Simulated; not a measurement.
**Simulated STM of Pd(110)-(1x2)-Cl, hollow site**

Aim: Tersoff-Hamann images and vacuum spectra of Pd(110)-(1x2)-Cl, hollow site.

Calculated with an electronic-structure code; plane-wave DFT, PBE-D3(BJ), built-in PAW, in the first sound run; inputs show where later runs differ.

## 1. Starting point

The cell holds 11 atoms: 10 Pd and 1 Cl. Its edges and angles: a = 7.780 Å, b = 2.751 Å, c = 23.106 Å, α = 90.0°, β = 90.0°, γ = 90.0°. Vacuum lies along c.

## 2. Relaxing the slab

The structure is relaxed first, because levels and dipoles at a surface follow the positions of the outer atoms.

input.yaml

```yaml
crystal:
  lattice:
    - [7.78, 0.0, 0.0]
    - [0.0, 2.7506453788, 0.0]
    - [0.0, 0.0, 23.106176284]
  atoms:
    - { symbol: Pd, position: [0.0, 0.0, 0.3678670108] }
    - { symbol: Pd, position: [0.5, 0.0, 0.3678670108] }
    - { symbol: Pd, position: [0.25, 0.5, 0.4273888751] }
    - { symbol: Pd, position: [0.75, 0.5, 0.4273888751] }
    - { symbol: Pd, position: [0.0, 0.0, 0.4869107394] }
    - { symbol: Pd, position: [0.5, 0.0, 0.4869107394] }
    - { symbol: Pd, position: [0.25, 0.5, 0.5464326037] }
    - { symbol: Pd, position: [0.75, 0.5, 0.5464326037] }
    - { symbol: Pd, position: [0.0, 0.0, 0.605954468] }
    - { symbol: Pd, position: [0.5, 0.0, 0.605954468] }
    - { symbol: Cl, position: [0.25, 0.5, 0.6321329892] }
kpoints:
  mp_grid: { grid: [4, 10, 1] }
hamiltonian:
  xc: pbe
  dispersion: d3bj
scf:
  occupations: { method: fermi_dirac, width: 0.1 }
  convergence: { dr2_threshold: 1.0e-08 }
efield:
  axis: 3
  dipole_correction: true
  ramp_position: 0.97
  ramp_width: 0.06
relax:
  f_tol: 0.015
  max_steps: 90
  constraints: [{ sites: [0, 1, 2, 3] }]
output:
  write_potential: true
  write_density: true
  volumetric_format: npy
```

The run is started by

```bash
> dft run input.yaml --threads 4 --pin off --max-ram 6144MiB --backend cpu --events-out ev --progress --plain --runs-dir out
```

Numbers of over 12 decimals in the logs are rounded to 6 here.

What it wrote:

```text
Engine: dft, x86_64-unknown-linux-gnu
Pseudopotentials: kind: paw
Pseudopotential: Pd, paw, valence charge 18, recommended cutoff 420 eV (normal), Pd.paw
Pseudopotential: Cl, paw, valence charge 7, recommended cutoff 420 eV (normal), Cl.paw
Functional definition: PBE
  parameter kappa = 0.804
  parameter beta = 0.066725
  exchange = pbe_x(kappa = kappa, mu = beta*pi^2/3)
  correlation = pbe_c(beta = beta)
Crystal: 11 atoms, lattice volume = 494.473 Å³
Basis set: ecut = 420 eV, 9687 PW (Γ), exchange–correlation on 108×40×320 points (8 copies of the dense FFT grid, shifted against one another)
Bands: 113, of which v1, the nominal top of the filled ones, is band 94 counted from 1 (93 counted from 0)
Symmetry: 4 space group operations
Space group: Pmm2 (ITA 25), of the structure as read, at distance tolerance 7.9e-5 Å
k-points: 18 of 40
Non-local potential: Pd, projectors of the file, l = 0: 2, l = 1: 2, l = 2: 2, l = 3: 1
Non-local potential: Cl, projectors of the file, l = 0: 2, l = 1: 2, l = 2: 2
PAW form: soft (Blöchl's): semilocal exchange-correlation on the pseudo side does not see the compensation charge
PAW one-centre angular grid: Pd, 590 points (default); XC on 64 Gauss nodes
PAW one-centre angular grid: Cl, 110 points (default); XC on 64 Gauss nodes
Initial density: superposition of atomic densities (neutral atoms: chi_scale 0, normalization atom), corrected by the library's trained network
Initial wavefunctions: pseudopotential atomic-orbital guess
Functional: x = pbe(κ = 0.804, μ = 0.219515), c = pbe(β = 0.066725)
SCF iter   1: F=—  HF=-70808.394971 eV  |F-HF|=—  |Δ(HF+E_count)|=         —  Δρ=9.44e-3  dr2=3.09e0  ethr=1.77e-3  p=0.041 e·Å  D=1.50e-2 V/Å  ΔV_dip=-0.35 eV  dr2_dipole=7.89e-1  V_vac-E_F(+/−)=4.25/4.59 eV  ⟨swp⟩=7.9  Hψ=9221  notcnv=0  defer=76
efield: sawtooth ramp at fractional position 0.9700 (set: `efield.ramp_position`, or a place that a band, a saddle search or an elastic batch's reference lends), width 0.0600; the density the first Hamiltonian is built on has a dipole p = 0.041 e·Å; the dipole correction subtracts the counter field D = 1.50e-2 V/Å, which shifts the + side's vacuum level by -0.35 eV against the − side's; the planar-averaged density in the ramp window peaks in size at 5.5e-6 e/Å³
preconditioner: auto → LDOS  [metal: Δε(μ)=0.005 eV  Ē_g=7.282 eV  σ=0.100 eV  W_gap=0.01  n_scr=78 (ndim 8)  ℏωp=17.3 eV  f_vac=0.625  D(μ)=16.56/eV (n_scr^D=110)  β→1.0]
SCF iter   2: F=—  HF=-70808.342746 eV  |F-HF|=—  |Δ(HF+E_count)|=   5.22e-2  Δρ=4.25e-3  dr2=1.10e-1  ethr=1.65e-3  p=0.018 e·Å  D=6.46e-3 V/Å  ΔV_dip=-0.15 eV  dr2_dipole=1.21e-2  V_vac-E_F(+/−)=4.51/4.66 eV  ⟨swp⟩=2.1  Hψ=2450  notcnv=0  defer=135
SCF iter   3: F=—  HF=-70808.337665 eV  |F-HF|=—  |Δ(HF+E_count)|=   5.08e-3  Δρ=2.22e-3  dr2=7.57e-2  ethr=5.90e-5  p=0.022 e·Å  D=8.23e-3 V/Å  ΔV_dip=-0.19 eV  dr2_dipole=3.73e-3  V_vac-E_F(+/−)=4.45/4.64 eV  ⟨swp⟩=2.2  Hψ=3743  notcnv=0  defer=135
SCF iter   4: F=—  HF=-70808.328969 eV  |F-HF|=—  |Δ(HF+E_count)|=   8.70e-3  Δρ=9.59e-4  dr2=6.23e-3  ethr=4.05e-5  p=0.019 e·Å  D=6.92e-3 V/Å  ΔV_dip=-0.16 eV  dr2_dipole=2.87e-5  V_vac-E_F(+/−)=4.50/4.66 eV  ⟨swp⟩=2.2  Hψ=2847  notcnv=0  defer=135
SCF iter   5: F=—  HF=-70808.328725 eV  |F-HF|=—  |Δ(HF+E_count)|=   2.43e-4  Δρ=3.64e-4  dr2=1.88e-3  ethr=3.33e-6  p=0.019 e·Å  D=6.86e-3 V/Å  ΔV_dip=-0.16 eV  dr2_dipole=1.59e-5  V_vac-E_F(+/−)=4.50/4.66 eV  ⟨swp⟩=2.9  Hψ=3097  notcnv=0  defer=135
SCF iter   6: F=—  HF=-70808.328784 eV  |F-HF|=—  |Δ(HF+E_count)|=   5.89e-5  Δρ=1.56e-4  dr2=2.89e-4  ethr=1.00e-6  p=0.019 e·Å  D=6.90e-3 V/Å  ΔV_dip=-0.16 eV  dr2_dipole=7.19e-6  V_vac-E_F(+/−)=4.50/4.66 eV  ⟨swp⟩=1.3  Hψ=1913  notcnv=0  defer=135
SCF iter   7: F=—  HF=-70808.328775 eV  |F-HF|=—  |Δ(HF+E_count)|=   9.29e-6  Δρ=6.17e-5  dr2=3.64e-5  ethr=1.54e-7  p=0.019 e·Å  D=6.85e-3 V/Å  ΔV_dip=-0.16 eV  dr2_dipole=1.64e-7  V_vac-E_F(+/−)=4.50/4.66 eV  ⟨swp⟩=2.4  Hψ=2626  notcnv=0  defer=135
SCF iter   8: F=—  HF=-70808.328843 eV  |F-HF|=—  |Δ(HF+E_count)|=   6.82e-5  Δρ=2.99e-5  dr2=1.03e-5  ethr=1.95e-8  p=0.019 e·Å  D=6.86e-3 V/Å  ΔV_dip=-0.16 eV  dr2_dipole=2.92e-10  V_vac-E_F(+/−)=4.50/4.66 eV  ⟨swp⟩=1.6  Hψ=1984  notcnv=0  defer=135
SCF iter   9: F=—  HF=-70808.328860 eV  |F-HF|=—  |Δ(HF+E_count)|=   1.63e-5  Δρ=1.33e-5  dr2=1.42e-6  ethr=5.50e-9  p=0.019 e·Å  D=6.88e-3 V/Å  ΔV_dip=-0.16 eV  dr2_dipole=8.92e-9  V_vac-E_F(+/−)=4.50/4.66 eV  ⟨swp⟩=2.0  Hψ=2716  notcnv=0  defer=130
SCF iter  10: F=—  HF=-70808.328860 eV  |F-HF|=—  |Δ(HF+E_count)|=   6.49e-7  Δρ=5.10e-6  dr2=2.24e-7  ethr=7.60e-10  p=0.019 e·Å  D=6.88e-3 V/Å  ΔV_dip=-0.16 eV  dr2_dipole=5.11e-9  V_vac-E_F(+/−)=4.50/4.66 eV  ⟨swp⟩=2.1  Hψ=2775  notcnv=0  defer=130
SCF iter  11: F=—  HF=-70808.328861 eV  |F-HF|=—  |Δ(HF+E_count)|=   7.77e-7  Δρ=1.88e-6  dr2=3.71e-8  ethr=1.20e-10  p=0.019 e·Å  D=6.88e-3 V/Å  ΔV_dip=-0.16 eV  dr2_dipole=1.47e-9  V_vac-E_F(+/−)=4.50/4.66 eV  ⟨swp⟩=2.0  Hψ=2839  notcnv=0  defer=130
SCF iter  12: F=-70808.328861 eV  HF=-70808.328861 eV  |F-HF|=2.58e-8  |Δ(HF+E_count)|=   1.88e-7  Δρ=8.30e-7  dr2=6.97e-9  ethr=5.35e-12  p=0.019 e·Å  D=6.88e-3 V/Å  ΔV_dip=-0.16 eV  dr2_dipole=4.46e-10  V_vac-E_F(+/−)=4.50/4.66 eV  ⟨swp⟩=9.3  Hψ=13381  notcnv=0
SCF 1 converged in 12 iterations: F = -70808.328861 eV  dr2 = 6.97e-9
  greatest PAW one-centre occupation: 0.999 electrons in one spin orbital (limit 2), on the Pd atom at site 6 (counted from 0), in its partial waves of l = 0
relax step   1: F+E_penalty+E_count = -70808.32886130 eV  Δ(F+E_penalty+E_count) = +0.000e0 eV  max|allowed force component| = 6.863e0 eV/Å  Δτ_max = 0.0000 Å  (12 SCF iters, accepted)
Initial density: handed on by an earlier stage of this run
Initial wavefunctions: those handed on with the density
iter 1 solved again at ethr=2.07e-3 eV; its pass at ethr=3.10e-3 eV (dr2=3.86e0 eV) is discarded
SCF iter   1: F=—  HF=-70809.602584 eV  |F-HF|=—  |Δ(HF+E_count)|=         —  Δρ=1.46e-2  dr2=4.20e0  ethr=2.07e-3  p=0.019 e·Å  D=6.88e-3 V/Å  ΔV_dip=-0.16 eV  dr2_dipole=9.17e-1  V_vac-E_F(+/−)=4.55/4.71 eV  ⟨swp⟩=1.0  Hψ=8478  notcnv=0  defer=107
[...]
SCF iter   1: F=—  HF=-70809.680677 eV  |F-HF|=—  |Δ(HF+E_count)|=         —  Δρ=1.36e-3  dr2=7.33e-3  ethr=1.25e-4  p=-0.048 e·Å  D=-1.77e-2 V/Å  ΔV_dip=0.41 eV  dr2_dipole=6.49e-4  V_vac-E_F(+/−)=5.19/4.78 eV  ⟨swp⟩=3.0  Hψ=4007  notcnv=0  defer=135
efield: sawtooth ramp at fractional position 0.9700 (set: `efield.ramp_position`, or a place that a band, a saddle search or an elastic batch's reference lends), width 0.0600; the density the first Hamiltonian is built on has a dipole p = -0.048 e·Å; the dipole correction subtracts the counter field D = -1.77e-2 V/Å, which shifts the + side's vacuum level by +0.41 eV against the − side's; the planar-averaged density in the ramp window peaks in size at 2.2e-6 e/Å³
preconditioner: auto → LDOS  [metal: Δε(μ)=0.012 eV  Ē_g=7.134 eV  σ=0.100 eV  W_gap=0.03  n_scr=78 (ndim 8)  ℏωp=17.3 eV  f_vac=0.613  D(μ)=21.55/eV (n_scr^D=188)  β→1.0]
SCF iter   2: F=—  HF=-70809.679731 eV  |F-HF|=—  |Δ(HF+E_count)|=   9.45e-4  Δρ=7.08e-4  dr2=4.40e-3  ethr=3.92e-6  p=-0.050 e·Å  D=-1.84e-2 V/Å  ΔV_dip=0.42 eV  dr2_dipole=4.81e-4  V_vac-E_F(+/−)=5.21/4.79 eV  ⟨swp⟩=2.7  Hψ=4020  notcnv=0  defer=128
SCF iter   3: F=—  HF=-70809.678933 eV  |F-HF|=—  |Δ(HF+E_count)|=   7.98e-4  Δρ=2.52e-4  dr2=5.33e-4  ethr=2.35e-6  p=-0.050 e·Å  D=-1.83e-2 V/Å  ΔV_dip=0.42 eV  dr2_dipole=6.40e-5  V_vac-E_F(+/−)=5.21/4.79 eV  ⟨swp⟩=2.1  Hψ=3209  notcnv=0  defer=128
SCF iter   4: F=—  HF=-70809.678873 eV  |F-HF|=—  |Δ(HF+E_count)|=   6.05e-5  Δρ=1.13e-4  dr2=2.06e-4  ethr=2.85e-7  p=-0.051 e·Å  D=-1.85e-2 V/Å  ΔV_dip=0.43 eV  dr2_dipole=7.28e-6  V_vac-E_F(+/−)=5.21/4.79 eV  ⟨swp⟩=3.2  Hψ=3699  notcnv=0  defer=128
SCF iter   5: F=—  HF=-70809.678852 eV  |F-HF|=—  |Δ(HF+E_count)|=   2.09e-5  Δρ=5.77e-5  dr2=4.11e-5  ethr=1.10e-7  p=-0.051 e·Å  D=-1.85e-2 V/Å  ΔV_dip=0.43 eV  dr2_dipole=1.14e-6  V_vac-E_F(+/−)=5.21/4.79 eV  ⟨swp⟩=2.1  Hψ=2422  notcnv=0  defer=128
SCF iter   6: F=—  HF=-70809.678889 eV  |F-HF|=—  |Δ(HF+E_count)|=   3.76e-5  Δρ=2.90e-5  dr2=8.69e-6  ethr=2.20e-8  p=-0.051 e·Å  D=-1.85e-2 V/Å  ΔV_dip=0.43 eV  dr2_dipole=2.34e-9  V_vac-E_F(+/−)=5.21/4.79 eV  ⟨swp⟩=2.2  Hψ=2815  notcnv=0  defer=128
SCF iter   7: F=—  HF=-70809.678896 eV  |F-HF|=—  |Δ(HF+E_count)|=   7.02e-6  Δρ=1.64e-5  dr2=2.78e-6  ethr=4.64e-9  p=-0.051 e·Å  D=-1.85e-2 V/Å  ΔV_dip=0.43 eV  dr2_dipole=1.34e-7  V_vac-E_F(+/−)=5.21/4.79 eV  ⟨swp⟩=2.1  Hψ=2540  notcnv=0  defer=128
SCF iter   8: F=—  HF=-70809.678897 eV  |F-HF|=—  |Δ(HF+E_count)|=   6.06e-7  Δρ=6.18e-6  dr2=3.46e-7  ethr=1.49e-9  p=-0.051 e·Å  D=-1.85e-2 V/Å  ΔV_dip=0.43 eV  dr2_dipole=2.80e-8  V_vac-E_F(+/−)=5.21/4.79 eV  ⟨swp⟩=1.9  Hψ=2383  notcnv=0  defer=128
SCF iter   9: F=—  HF=-70809.678897 eV  |F-HF|=—  |Δ(HF+E_count)|=   2.60e-7  Δρ=2.32e-6  dr2=5.70e-8  ethr=1.85e-10  p=-0.051 e·Å  D=-1.85e-2 V/Å  ΔV_dip=0.43 eV  dr2_dipole=3.75e-9  V_vac-E_F(+/−)=5.21/4.79 eV  ⟨swp⟩=2.1  Hψ=2825  notcnv=0  defer=128
SCF iter  10: F=—  HF=-70809.678897 eV  |F-HF|=—  |Δ(HF+E_count)|=   1.07e-7  Δρ=1.13e-6  dr2=1.54e-8  ethr=3.05e-11  p=-0.051 e·Å  D=-1.85e-2 V/Å  ΔV_dip=0.43 eV  dr2_dipole=2.15e-11  V_vac-E_F(+/−)=5.21/4.79 eV  ⟨swp⟩=1.6  Hψ=2216  notcnv=0  defer=128
SCF iter  11: F=-70809.678897 eV  HF=-70809.678897 eV  |F-HF|=1.14e-8  |Δ(HF+E_count)|=   1.21e-8  Δρ=4.62e-7  dr2=2.95e-9  ethr=5.35e-12  p=-0.051 e·Å  D=-1.85e-2 V/Å  ΔV_dip=0.43 eV  dr2_dipole=6.26e-11  V_vac-E_F(+/−)=5.21/4.79 eV  ⟨swp⟩=8.1  Hψ=11845  notcnv=0
SCF 7 converged in 11 iterations: F = -70809.678897 eV  dr2 = 2.95e-9
relax step   7: F+E_penalty+E_count = -70809.67889722 eV  Δ(F+E_penalty+E_count) = -9.136e-4 eV  max|allowed force component| = 7.869e-3 eV/Å  Δτ_max = 0.0277 Å  (11 SCF iters, accepted)
NSCF: frozen V_eff on 18 k-points
the band table was solved once a step of the walk had ended and its energy, with any forces and stress, was formed, with the checks that follow a solve (11305 applications of the Hamiltonian). They found nothing against the state; the energy, forces and stress were not computed again (output.eigenvalues in the input reference)
WARN: The output density's exchange-correlation potential varies sharply where the density is thin. Do not read a vacuum level from v_tot or v_xc, or from such a field of the output density. On a cell that repeats whose density bears no net charge and no dipole along the vacuum's axis use v_es (v_loc + v_h of the components); under efield.dipole_correction with no amplitude use v_es + v_field, which holds any externa [...]
SCF converged after 11 iterations
Free energy (F): -70809.678897 eV
Harris-Foulkes:  -70809.678897 eV  (|F-HF|=1.14e-8)
Internal energy: -70808.991326 eV  (E = F + TS)
E sigma→0 (E₀):  -70809.335112 eV
Entropy (-TS):   -0.687571 eV (-62.506 meV/atom)
Fermi energy:    2.846936 eV
Dipole field:    D = -0.018535 V/Å  (p = -0.050650 e·Å, saw-weighted, corrected)
Work function:   Φ+ = 5.2144 eV   Φ− = 4.7861 eV
Levels:          The Fermi level and band energies are counted from a zero that moves with the ramp; work functions are not
--- Per-component energies (eV) ---
  E_band       = -4401.932767
  E_kinetic    = 5297.949864
  E_local      = -286685.418776  (includes V_loc(G=0)·N_el)
  E_nonlocal   = 2207.422957
  E_hartree    = 140152.668826
  E_xc         = -1787.607668
  E_vxc        = -2229.436825  (∫ρ·V_xc dr)
  E_paw        = -38165.802571  (= ΣΔE_a)
  E_vpaw       = -3297.330097  (= ΣTr[D̂ρ^β])
  E_aug_tail   = 0.002306  (compensation charges beyond the density's cutoff)
  E_efield     = 0.000469  (sawtooth field / dipole correction)
  E_vefield    = -0.456768  (∫n·V_field dr)
  E_ewald      = 108176.644006
  E_disp       = -4.850739  (pairwise vdW)
  E_smearing   = -0.687571  (= −TS)
  E_closure    = 0.000000  (closes the sum)
  Σ components = -70809.678897   (vs F -70809.678897, Δ=0.00e0)
--- Forces (eV/Å), atoms counted from 1 ---
  atom   1  Pd    -0.00035720     0.00000000     0.32189258
  atom   2  Pd     0.00035720     0.00000000     0.32189258
  atom   3  Pd     0.00000000     0.00000000    -0.33846373
  atom   4  Pd     0.00000000     0.00000000    -0.31148897
  atom   5  Pd    -0.00156969     0.00000000    -0.00097065
  atom   6  Pd     0.00156969     0.00000000    -0.00097065
  atom   7  Pd     0.00000000     0.00000000     0.00306120
  atom   8  Pd     0.00000000     0.00000000     0.00225207
  atom   9  Pd    -0.00038333     0.00000000    -0.00253207
  atom  10  Pd     0.00038333     0.00000000    -0.00253207
  atom  11  Cl     0.00000000     0.00000000     0.00786876
  max |Σ_I F_I| component: 9.05e-6 eV/Å
--- Band table (eV; the first three rows and the last of 18) ---
  k-point 0: bands = [... 90 lower, 2.6229, 2.6766, 2.6858, 2.7297, 2.7816, 2.8791, 3.0358, 3.1258, ... 15 higher]
  k-point 1: bands = [... 90 lower, 2.3992, 2.4633, 2.5125, 2.7911, 2.8330, 2.8839, 3.0257, 3.1249, ... 15 higher]
  k-point 2: bands = [... 90 lower, 2.4311, 2.4402, 2.4660, 2.7728, 2.7884, 3.0292, 3.5646, 3.6035, ... 15 higher]
  k-point 17: bands = [... 90 lower, 2.9502, 2.9687, 2.9968, 3.0018, 5.4469, 5.4922, 5.5133, 5.5216, ... 15 higher]
--- Relaxed structure (7 steps of the walk, 6 accepted, 0 SCFs on fresh bases) ---
  F+E_penalty+E_count = -70809.67889722 eV   max|allowed force component| = 7.869e-3 eV/Å
  atoms:
    - { symbol: Pd, position: [0.0, 0.0, 0.367867] }
    - { symbol: Pd, position: [0.5, 0.0, 0.367867] }
    - { symbol: Pd, position: [0.25, 0.5, 0.427389] }
    - { symbol: Pd, position: [0.75, 0.5, 0.427389] }
    - { symbol: Pd, position: [-0.00666276, 0.0, 0.487520] }
    - { symbol: Pd, position: [0.506663, 0.0, 0.487520] }
    - { symbol: Pd, position: [0.25, 0.5, 0.543715] }
    - { symbol: Pd, position: [0.75, 0.5, 0.552741] }
    - { symbol: Pd, position: [-0.000880756, 0.0, 0.608333] }
    - { symbol: Pd, position: [0.500881, 0.0, 0.608333] }
    - { symbol: Cl, position: [0.25, 0.5, 0.659310] }
```

It took 2 min on 4 threads of Intel Xeon Platinum 8488C (Sapphire Rapids), shared host; peak memory 1.8 GiB; 7.7 min of CPU time.

This run has no spin polarisation although its electron count is odd.

The steps of the relaxation:

| step | energy less that of the first step (eV) | largest force component (eV/Å) |
| --- | --- | --- |
| 1 | 0.0000 | 6.8626 |
| 2 | -1.1087 | 1.6583 |
| 3 | -1.3013 | 0.5151 |
| 4 | -1.3386 | 0.1148 |
| 5 | -1.3084 | 0.5464 |
| 6 | -1.3491 | 0.0312 |
| 7 | -1.3500 | 0.0079 |

Relaxation step 5 was tried and not accepted.

The run keeps the 4 symmetry operations that it works with, so distortions that break them were not tested.

The atoms that moved most (Å):

```
atom      dx     dy      dz  length
Cl11   0.000  0.000   0.628   0.628
 Pd8   0.000  0.000   0.146   0.146
 Pd7   0.000  0.000  -0.063   0.063
 Pd9  -0.007  0.000   0.055   0.055
Pd10   0.007  0.000   0.055   0.055
 Pd6   0.052  0.000   0.014   0.054
 Pd5  -0.052  0.000   0.014   0.054
```

This step gave:

```yaml
energy_at_zero_smearing: -70809.3351 eV
work_function_upper_face: 5.214 eV
work_function_lower_face: 4.786 eV
dipole_along_the_normal: -0.05065 e·Å
step_between_the_vacuum_levels: 0.4283 eV
```

The relaxation took 7 steps and lowered the energy by 1.4 eV; the largest force on the free atoms ends at 0.0079 eV/Å.

The work function of the upper face is 5.21 eV.

(Continued in part 2 of 4.)

[Logs are printed without paths, hosts, clocks, repeated set-up lines and the standing remarks that a program may print on its own settings, such as how far it seeks lower states.]

[Hosts, paths, dates, database ids (printed as entryN), source tags and the programs' standing remarks are cut or masked in the printed files.]
